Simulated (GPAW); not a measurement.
Computed results, one entry a study.

```
The basis that the transmission of a Na chain with one H atom in line needs
1.0
     9.00000    0.00000    0.00000
     0.00000    9.00000    0.00000
     0.00000    0.00000   39.89140
Na H
12 1
Direct
  0.50000 0.50000 0.04136
  0.50000 0.50000 0.12409
  0.50000 0.50000 0.20681
  0.50000 0.50000 0.28954
  0.50000 0.50000 0.37226
  0.50000 0.50000 0.45499
  0.50000 0.50000 0.54501
  0.50000 0.50000 0.62774
  0.50000 0.50000 0.71046
  0.50000 0.50000 0.79319
  0.50000 0.50000 0.87591
  0.50000 0.50000 0.95864
  0.50000 0.50000 0.50000
# method: GPAW LCAO, PAW setups; Landauer transmission from Green's functions with principal layers (ASE), zero bias (and 1 further level or step)
# program: GPAW 26.7.0
# settings of one run: DZP basis, PBE, grid spacing 0.2 Å, smearing width 0.1 eV, energies (-2, 2, 0.05) eV, broadening 0.0001 eV, 1×1×2 SCF mesh, 9 k-points along the leads, period 13.2 Å, temperature 300 K, bias (0.1, 0.2, 0.5, 1, 1.5, 2) V
# cost: 6 runs, 5.8 min in all on 1 thread of Arm Neoverse V2, shared host (the runs of this entry)
# notes: The geometry was built from estimated bond lengths and not relaxed, so the numbers describe this model structure. The run had no spin polarisation, so a magnetic state, which chains and small molecules with open shells often have, wasn’t tested. The currents use the zero-bias T(E) throughout, which holds only while the bias is small against the distance to the nearest feature.
# conductance: 0.135 G₀
# transmission at the Fermi level, mean of the spins: 0.136
# thermopower: 4.01 μV/K
```

[Logs are printed without paths, hosts, clocks, repeated set-up lines and the standing remarks that a program may print on its own settings, such as how far it seeks lower states.]

[Hosts, paths, dates, database ids (printed as entryN), source tags and the programs' standing remarks are cut or masked in the printed files.]
